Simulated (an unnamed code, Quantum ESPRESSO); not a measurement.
# Charging Pb(111), 4 layers, one monolayer of F on fcc sites, part 5 of 6

Wanted: the capacitance of Pb(111), 4 layers, one monolayer of F on fcc sites by the effective screening medium.

Quantum ESPRESSO 7.5; plane-wave DFT, PBE, GBRV ultrasoft pseudopotentials; geometry by the unnamed code with PAW datasets.

So far. Step 8 (Self-consistent run: charge 0.0637 e): Gauss's law asks for a slope of 180.95 q/A = 1.086 eV/Å in the gap; the run gives 1.084. Step 10 (Self-consistent run: constant Fermi level -5.5 eV): Gauss's law asks for a slope of 180.95 q/A = -0.140 eV/Å in the gap; the run gives -0.140.

### Step 11. Ground state: constant Fermi level -5.0 eV

mu1.in

```
&control
  prefix = 'mu1'
  outdir = './out'
  pseudo_dir = './pseudo'
  calculation = 'scf'
  tprnfor = .true.
/
&system
  ibrav = 0
  nat = 5
  ntyp = 2
  ecutwfc = 40
  ecutrho = 200
  occupations = 'smearing'
  smearing = 'mv'
  degauss = 0.02
  assume_isolated = 'esm'
  esm_bc = 'bc3'
  lgcscf = .true.
  gcscf_mu = -5.0
  gcscf_conv_thr = 0.001
/
&electrons
  conv_thr = 1e-09
  mixing_beta = 0.2
  electron_maxstep = 160
  mixing_mode = 'TF'
  diagonalization = 'rmm-davidson'
  diago_rmm_conv = .false.
  diago_full_acc = .true.
/
ATOMIC_SPECIES
  Pb  207.2000  pb_pbe_v1.uspp.F.UPF
  F   18.9984  f_pbe_v1.4.uspp.F.UPF
CELL_PARAMETERS angstrom
  3.50017856689006 0.00000000002887 0.00000000000000
  1.75008928342003 3.03124355672304 0.00000000000000
  0.00000000000000 0.00000000000000 26.57365149750000
ATOMIC_POSITIONS crystal
  Pb  -0.000000000000 -0.000000000000 -0.094504945922
  Pb  0.333333333333 0.333333333333 0.013040824878
  Pb  0.666666666667 0.666666666667 0.125716959778
  Pb  -0.000000000000 -0.000000000000 0.241240872613
  F   0.333333333333 0.333333333333 0.293679681110
K_POINTS automatic
  12 12 1 0 0 0
```

Launch:

```console
$ OMP_NUM_THREADS=1 mpirun -n 4 pw.x -nk 4 -in mu1.in > mu1.out
```

The log of the run:

```text
[banner, memory and clock lines left out]
Program PWSCF v.7.5 starts
[...]
Message from routine iosys:
[...]
Message from routine setup:
[...]
number of electrons       =        63.00
     number of Kohn-Sham states=           38
     kinetic-energy cutoff     =      40.0000  Ry
     charge density cutoff     =     200.0000  Ry
[...]
number of k points=    19  Marzari-Vanderbilt smearing, width (Ry)=  0.0200
[...]
Dense  grid:    90749 G-vectors     FFT dimensions: (  30,  30, 240)
[...]
negative rho (up, down):  6.891E-02 0.000E+00
     Starting wfcs are   40 randomized atomic wfcs
[...]
negative rho (up, down):  6.830E-02 0.000E+00
[...]
estimated scf accuracy    <       0.13082190 Ry
[...]
the Fermi energy          =      -5.05703015 eV
[...]
negative rho (up, down):  6.757E-02 0.000E+00
[...]
estimated scf accuracy    <       0.04833503 Ry
[...]
the Fermi energy          =      -5.44698227 eV
[...]
negative rho (up, down):  6.759E-02 0.000E+00
[...]
estimated scf accuracy    <       0.00799696 Ry
[...]
the Fermi energy          =      -5.20474266 eV
[...]
negative rho (up, down):  6.821E-02 0.000E+00
[...]
estimated scf accuracy    <       0.00547471 Ry
[...]
the Fermi energy          =      -5.34419005 eV
[...]
negative rho (up, down):  6.923E-02 0.000E+00
[...]
estimated scf accuracy    <       0.00108607 Ry
[...]
the Fermi energy          =      -5.13310858 eV
[...]
negative rho (up, down):  6.987E-02 0.000E+00
[...]
estimated scf accuracy    <       0.00200468 Ry
[...]
the Fermi energy          =      -5.18034771 eV
[...]
negative rho (up, down):  7.093E-02 0.000E+00
[...]
estimated scf accuracy    <       0.00030058 Ry
[...]
the Fermi energy          =      -5.14794772 eV
[...]
negative rho (up, down):  7.108E-02 0.000E+00
[...]
estimated scf accuracy    <       0.00003158 Ry
[...]
the Fermi energy          =      -5.09413645 eV
[...]
negative rho (up, down):  7.110E-02 0.000E+00
[...]
estimated scf accuracy    <       0.00001598 Ry
[...]
the Fermi energy          =      -5.05149490 eV
[...]
negative rho (up, down):  7.109E-02 0.000E+00
[...]
estimated scf accuracy    <       0.00001744 Ry
[...]
the Fermi energy          =      -5.05183239 eV
[...]
negative rho (up, down):  7.070E-02 0.000E+00
[...]
estimated scf accuracy    <       0.00001623 Ry
[...]
the Fermi energy          =      -5.05654058 eV
[...]
negative rho (up, down):  7.035E-02 0.000E+00
[...]
estimated scf accuracy    <       0.00001300 Ry
[...]
the Fermi energy          =      -5.04985290 eV
[...]
negative rho (up, down):  6.840E-02 0.000E+00
[...]
estimated scf accuracy    <       0.00001692 Ry
[...]
the Fermi energy          =      -5.04503695 eV
[...]
negative rho (up, down):  6.804E-02 0.000E+00
[...]
estimated scf accuracy    <       0.00007352 Ry
[...]
the Fermi energy          =      -5.03120422 eV
[...]
negative rho (up, down):  6.586E-02 0.000E+00
[...]
estimated scf accuracy    <       0.00009531 Ry
[...]
the Fermi energy          =      -5.03179833 eV
[...]
negative rho (up, down):  6.760E-02 0.000E+00
[...]
estimated scf accuracy    <       0.00026073 Ry
[...]
the Fermi energy          =      -5.02963515 eV
[...]
negative rho (up, down):  6.895E-02 0.000E+00
[...]
estimated scf accuracy    <       0.00013270 Ry
[...]
the Fermi energy          =      -5.03372348 eV
[...]
negative rho (up, down):  7.117E-02 0.000E+00
[...]
estimated scf accuracy    <       0.00006564 Ry
[...]
the Fermi energy          =      -5.02895971 eV
[...]
negative rho (up, down):  7.171E-02 0.000E+00
[...]
estimated scf accuracy    <       0.00000387 Ry
[...]
the Fermi energy          =      -5.03008305 eV
[...]
negative rho (up, down):  7.054E-02 0.000E+00
[...]
estimated scf accuracy    <       0.00000185 Ry
[...]
the Fermi energy          =      -5.02992874 eV
[...]
negative rho (up, down):  7.059E-02 0.000E+00
[...]
estimated scf accuracy    <       0.00000142 Ry
[...]
the Fermi energy          =      -5.02484923 eV
[...]
negative rho (up, down):  7.071E-02 0.000E+00
[...]
estimated scf accuracy    <       0.00000074 Ry
[...]
the Fermi energy          =      -5.02076766 eV
[...]
negative rho (up, down):  7.066E-02 0.000E+00
[...]
estimated scf accuracy    <       0.00000026 Ry
[...]
the Fermi energy          =      -5.01795077 eV
[...]
negative rho (up, down):  7.032E-02 0.000E+00
[...]
estimated scf accuracy    <       0.00000020 Ry
[...]
the Fermi energy          =      -5.01459770 eV
[...]
negative rho (up, down):  7.038E-02 0.000E+00
[...]
estimated scf accuracy    <       0.00000034 Ry
[...]
the Fermi energy          =      -5.01175408 eV
[...]
negative rho (up, down):  7.053E-02 0.000E+00
[...]
estimated scf accuracy    <       0.00000007 Ry
[...]
the Fermi energy          =      -5.01089355 eV
[...]
negative rho (up, down):  7.047E-02 0.000E+00
[...]
estimated scf accuracy    <       0.00000020 Ry
[...]
the Fermi energy          =      -5.00896437 eV
[...]
negative rho (up, down):  7.035E-02 0.000E+00
[...]
estimated scf accuracy    <       0.00000009 Ry
[...]
the Fermi energy          =      -5.00549259 eV
[...]
negative rho (up, down):  7.035E-02 0.000E+00
[...]
estimated scf accuracy    <       0.00000001 Ry
[...]
the Fermi energy          =      -5.00445866 eV
[...]
negative rho (up, down):  7.033E-02 0.000E+00
[...]
estimated scf accuracy    <          8.5E-09 Ry
[...]
the Fermi energy          =      -5.00383171 eV
[...]
negative rho (up, down):  7.033E-02 0.000E+00
[...]
estimated scf accuracy    <          6.9E-09 Ry
[...]
the Fermi energy          =      -5.00321083 eV
[...]
negative rho (up, down):  7.032E-02 0.000E+00
[...]
estimated scf accuracy    <          3.0E-09 Ry
[...]
the Fermi energy          =      -5.00267022 eV
[...]
negative rho (up, down):  7.031E-02 0.000E+00
[...]
estimated scf accuracy    <          1.4E-09 Ry
[...]
the Fermi energy          =      -5.00079720 eV
[...]
negative rho (up, down):  7.024E-02 0.000E+00
[...]
the Fermi energy is    -5.0007 ev
!    total energy              =    -705.27262043 Ry
     estimated scf accuracy    <          8.9E-10 Ry
!    total charge of GC-SCF    =      -0.01376944 e
     smearing contrib. (-TS)   =       0.00131556 Ry
     internal energy E=F+TS    =    -705.27393599 Ry
[...]
one-electron contribution =  -43024.22924894 Ry
     hartree contribution      =   21523.85937111 Ry
     xc contribution           =    -262.83693009 Ry
     ewald contribution        =   21057.92781175 Ry
[...]
convergence has been achieved in  34 iterations
     negative rho (up, down):  7.024E-02 0.000E+00
[...]
Total force =     0.003282     Total SCF correction =     0.000469
[...]
```

Hardware: 4 MPI ranks of Arm Neoverse V2, shared host.

This step gave:

| Property | Result |
| --- | --- |
| Fermi energy | -5.001 eV |
| charge found by GC-SCF | -0.01377 e |
| vacuum line at the lower end of the cell, over the Fermi level | 3.880 eV |
| slope of the potential above | -0.2342 eV/Å |
| vacuum line at the upper end of the cell, over the Fermi level | 5.001 eV |

Gauss's law asks for a slope of 180.95 q/A = -0.235 eV/Å in the gap; the run gives -0.234.

### Step 12. Self-consistent run: between two electrodes with a field of -0.004 Ry/bohr

bc2 puts electrodes at both ends of the cell; esm_efield times the cell length sets the bias between them, and the slab stays neutral.

bc2.in

```
&control
  prefix = 'bc2'
  outdir = './out'
  pseudo_dir = './pseudo'
  calculation = 'scf'
  tprnfor = .true.
/
&system
  ibrav = 0
  nat = 5
  ntyp = 2
  ecutwfc = 40
  ecutrho = 200
  occupations = 'smearing'
  smearing = 'mv'
  degauss = 0.02
  assume_isolated = 'esm'
  esm_bc = 'bc2'
  esm_efield = -0.004
/
&electrons
  conv_thr = 1e-07
  mixing_beta = 0.4
  electron_maxstep = 120
  mixing_mode = 'local-TF'
/
ATOMIC_SPECIES
  Pb  207.2000  pb_pbe_v1.uspp.F.UPF
  F   18.9984  f_pbe_v1.4.uspp.F.UPF
CELL_PARAMETERS angstrom
  3.50017856689006 0.00000000002887 0.00000000000000
  1.75008928342003 3.03124355672304 0.00000000000000
  0.00000000000000 0.00000000000000 26.57365149750000
ATOMIC_POSITIONS crystal
  Pb  -0.000000000000 -0.000000000000 -0.194092313516
  Pb  0.333333333333 0.333333333333 -0.086546542716
  Pb  0.666666666667 0.666666666667 0.026129592184
  Pb  -0.000000000000 -0.000000000000 0.141653505019
  F   0.333333333333 0.333333333333 0.194092313516
K_POINTS automatic
  12 12 1 0 0 0
```

Launch:

```console
$ OMP_NUM_THREADS=1 mpirun -n 4 pw.x -nk 4 -in bc2.in > bc2.out
```

The log of the run:

```text
[banner, memory and clock lines left out]
Program PWSCF v.7.5 starts
[citation notice left out]

[...]
Message from routine setup:
[...]
bravais-lattice index     =            0
     lattice parameter (alat)  =       6.6144  a.u.
     unit-cell volume          =    1902.6498 (a.u.)^3
     number of atoms/cell      =            5
     number of atomic types    =            2
     number of electrons       =        63.00
     number of Kohn-Sham states=           38
     kinetic-energy cutoff     =      40.0000  Ry
     charge density cutoff     =     200.0000  Ry
     scf convergence threshold =      1.0E-07
     mixing beta               =       0.4000
     number of iterations used =            8  local-TF  mixing
     Exchange-correlation=  SLA  PW   PBX  PBC
                           (   1   4   3   4   0   0   0)

     Effective Screening Medium Method
     Boundary Conditions: Metal-Slab-Metal
     total charge in unit cell        =   0.0000
     field strength                   =  -0.0040 Ry/a.u.
     grid points for fit at edges     =        4

[...]
PseudoPot. # 1 for Pb read from file:
     ./pseudo/pb_pbe_v1.uspp.F.UPF
     Pseudo is Ultrasoft + core correction, Zval = 14.0
     Generated by new atomic code, or converted to UPF format
     Using radial grid of  899 points,  6 beta functions with:
                l(1) =   0
                l(2) =   0
                l(3) =   1
                l(4) =   1
                l(5) =   2
                l(6) =   2
     Q(r) pseudized with  6 coefficients,  rinner =    1.000   1.000   1.000
                                                       1.000   1.000

     PseudoPot. # 2 for F  read from file:
     ./pseudo/f_pbe_v1.4.uspp.F.UPF
     Pseudo is Ultrasoft, Zval =  7.0
     Generated by new atomic code, or converted to UPF format
     Using radial grid of  799 points,  4 beta functions with:
                l(1) =   0
                l(2) =   0
                l(3) =   1
                l(4) =   1
     Q(r) pseudized with  8 coefficients,  rinner =    0.950   0.950   0.950

     atomic species   valence    mass     pseudopotential
     Pb               14.00   207.20000     Pb( 1.00)
     F                 7.00    18.99840     F ( 1.00)

      6 Sym. Ops. (no inversion) found

[...]
number of k points=    19  Marzari-Vanderbilt smearing, width (Ry)=  0.0200
[...]
Dense  grid:    90749 G-vectors     FFT dimensions: (  30,  30, 240)

     Smooth grid:    64877 G-vectors     FFT dimensions: (  27,  27, 216)

     Check: negative core charge=   -0.000007

     Initial potential from superposition of free atoms

     starting charge      62.9906, renormalised to      63.0000

     negative rho (up, down):  7.020E-02 0.000E+00
     Starting wfcs are   40 randomized atomic wfcs

     Self-consistent Calculation

     iteration #  1     ecut=    40.00 Ry     beta= 0.40
     Davidson diagonalization with overlap
     ethr =  1.00E-02,  avg # of iterations =  1.0

     Threshold (ethr) on eigenvalues was too large:
     Diagonalizing with lowered threshold

     Davidson diagonalization with overlap
     ethr =  7.80E-04,  avg # of iterations =  6.2

     negative rho (up, down):  6.962E-02 0.000E+00

     total energy              =    -705.23969469 Ry
     estimated scf accuracy    <       0.44499920 Ry

     iteration #  2     ecut=    40.00 Ry     beta= 0.40
[...]
negative rho (up, down):  6.900E-02 0.000E+00

[...]
total energy              =    -705.18291946 Ry
     estimated scf accuracy    <       0.21739197 Ry

     iteration #  3     ecut=    40.00 Ry     beta= 0.40
[...]
c_bands:  1 eigenvalues not converged
[...]
negative rho (up, down):  6.903E-02 0.000E+00

[...]
total energy              =    -705.28197150 Ry
     estimated scf accuracy    <       0.12979682 Ry

     iteration #  4     ecut=    40.00 Ry     beta= 0.40
[...]
c_bands:  2 eigenvalues not converged
[...]
negative rho (up, down):  7.125E-02 0.000E+00

[...]
total energy              =    -705.26208196 Ry
     estimated scf accuracy    <       0.12889552 Ry

     iteration #  5     ecut=    40.00 Ry     beta= 0.40
[...]
negative rho (up, down):  8.183E-02 0.000E+00

[...]
total energy              =    -705.25497074 Ry
     estimated scf accuracy    <       0.04667893 Ry

     iteration #  6     ecut=    40.00 Ry     beta= 0.40
[...]
c_bands:  4 eigenvalues not converged
     c_bands:  2 eigenvalues not converged
     c_bands:  1 eigenvalues not converged
[...]
negative rho (up, down):  7.728E-02 0.000E+00

[...]
total energy              =    -705.24738326 Ry
     estimated scf accuracy    <       0.20262892 Ry

[...]
iteration # 28     ecut=    40.00 Ry     beta= 0.40
[...]
c_bands:  2 eigenvalues not converged
     c_bands:  1 eigenvalues not converged
     c_bands:  1 eigenvalues not converged
     c_bands:  1 eigenvalues not converged
     c_bands:  3 eigenvalues not converged
[...]
negative rho (up, down):  7.157E-02 0.000E+00

[...]
total energy              =    -705.27003370 Ry
     estimated scf accuracy    <       0.00000097 Ry

     iteration # 29     ecut=    40.00 Ry     beta= 0.40
[...]
negative rho (up, down):  7.167E-02 0.000E+00

[...]
total energy              =    -705.26998425 Ry
     estimated scf accuracy    <       0.00000025 Ry

     iteration # 30     ecut=    40.00 Ry     beta= 0.40
[...]
c_bands:  2 eigenvalues not converged
[...]
negative rho (up, down):  7.165E-02 0.000E+00

[...]
total energy              =    -705.26998815 Ry
     estimated scf accuracy    <       0.00000014 Ry

     iteration # 31     ecut=    40.00 Ry     beta= 0.40
[...]
negative rho (up, down):  7.171E-02 0.000E+00

[...]
End of self-consistent calculation

          k = 0.0000 0.0000 0.0000 (  8225 PWs)   bands (ev):

   -29.5923 -23.7000 -23.6956 -23.6956 -23.5604 -23.5181 -23.5181 -23.5128
   -23.5128 -23.5043 -23.4707 -23.4707 -23.3860 -23.3860 -23.3642 -23.3465
   -23.3465 -23.2901 -23.2901 -23.1746 -23.1746 -17.7248 -17.0557 -16.0902
   -15.1852 -10.7142 -10.7142 -10.5327  -9.4379  -7.4053  -5.0194  -3.2093
    -2.3194  -1.2269  -0.5557  -0.4769  -0.4767  -0.0118

          k =-0.0000 0.0962 0.0000 (  8193 PWs)   bands (ev):

   -29.5874 -23.7001 -23.6842 -23.6790 -23.5538 -23.5217 -23.5205 -23.5180
   -23.4974 -23.4947 -23.4708 -23.4574 -23.3933 -23.3861 -23.3594 -23.3437
   -23.3336 -23.2962 -23.2888 -23.1837 -23.1757 -17.6078 -16.9477 -15.9968
   -15.0967 -10.8090 -10.7330 -10.4952  -9.3092  -7.2757  -4.9156  -3.1099
    -2.2515  -1.7985  -1.3046  -1.0743  -0.9474  -0.5980

[...]
the Fermi energy is    -6.4583 ev

!    total energy              =    -705.26997382 Ry
     estimated scf accuracy    <       0.00000006 Ry
     smearing contrib. (-TS)   =       0.00136744 Ry
     internal energy E=F+TS    =    -705.27134126 Ry

     The total energy is F=E-TS. E is the sum of the following terms:
     one-electron contribution =  -22678.23991042 Ry
     hartree contribution      =   11347.53497089 Ry
     xc contribution           =    -262.82711009 Ry
     ewald contribution        =   10888.26070835 Ry

     convergence has been achieved in  31 iterations

     negative rho (up, down):  7.171E-02 0.000E+00

     Forces acting on atoms (cartesian axes, Ry/au):

     atom    1 type  1   force =     0.00000000    0.00000000    0.00123695
     atom    2 type  1   force =     0.00000000    0.00000000   -0.00106547
     atom    3 type  1   force =     0.00000000    0.00000000   -0.00012608
     atom    4 type  1   force =     0.00000000    0.00000000    0.00254693
     atom    5 type  2   force =     0.00000000    0.00000000   -0.00192763

     Total force =     0.003589     Total SCF correction =     0.001066
     SCF correction compared to forces is large: reduce conv_thr to get better values

[...]
```

This step gave:

- Fermi energy: -6.458 eV
- slope of the potential below: 0.02633 eV/Å
- vacuum line at the lower end of the cell, over the Fermi level: 3.726 eV
- slope of the potential above: 0.02669 eV/Å
- vacuum line at the upper end of the cell, over the Fermi level: 6.458 eV

The potential energy, planar mean oscillates, so the rows of the table below give means over windows of 1 Å about each position, cut where the curve ends. Its maxima inside the range that stand out by 2 % of the span (Å: eV): -3.8: 1.19, -0.8: 1.72, 2.2: 1.80, 4.8: -3.14. Its minima: -5.2: -16.1, -2.3: -16.2, 0.7: -16.0, 3.8: -16.6, 5.1: -3.71.

Electrostatic potential energy of an electron; zero at the Fermi level. Table of potential energy, planar mean by z; means over each step:

| z (Å) | potential energy, planar mean (eV) |
| --- | --- |
| -13 | 3.74 |
| -12 | 3.76 |
| -11 | 3.79 |
| -10 | 3.81 |
| -9 | 3.83 |
| -8 | 3.79 |
| -7 | 3.14 |
| -6 | -4.09 |
| -5 | -13.5 |
| -4 | -0.818 |
| -3 | -6.46 |
| -2 | -12.3 |
| -1 | 0.435 |
| 0 | -6.35 |
| 1 | -12.1 |
| 2 | 0.554 |
| 3 | -5.65 |
| 4 | -13.3 |
| 5 | -2.95 |
| 6 | 4.93 |
| 7 | 6.26 |
| 8 | 6.32 |
| 9 | 6.34 |
| 10 | 6.37 |
| 11 | 6.40 |
| 12 | 6.42 |
| 13 | 6.45 |

The set field of -0.103 V/Å over 26.6 Å is a bias of 2.73 V; the two ends of the cell differ by 2.73 eV. The slope in the vacuum is 0.027 eV/Å in size, less than the set field, because the sheet's own dipole step takes up part of the bias.

[end of part 5 of 6]

[Logs are printed without paths, hosts, clocks, repeated set-up lines and the standing remarks that a program may print on its own settings, such as how far it seeks lower states.]

[Hosts, paths, dates, database ids (printed as entryN), source tags and the programs' standing remarks are cut or masked in the printed files.]

[Maps of the electrostatic potential energy from the unnamed code leave out the sawtooth potential of an applied field or a dipole correction, so their vacuum need not be flat; planar profiles and work functions include it.]
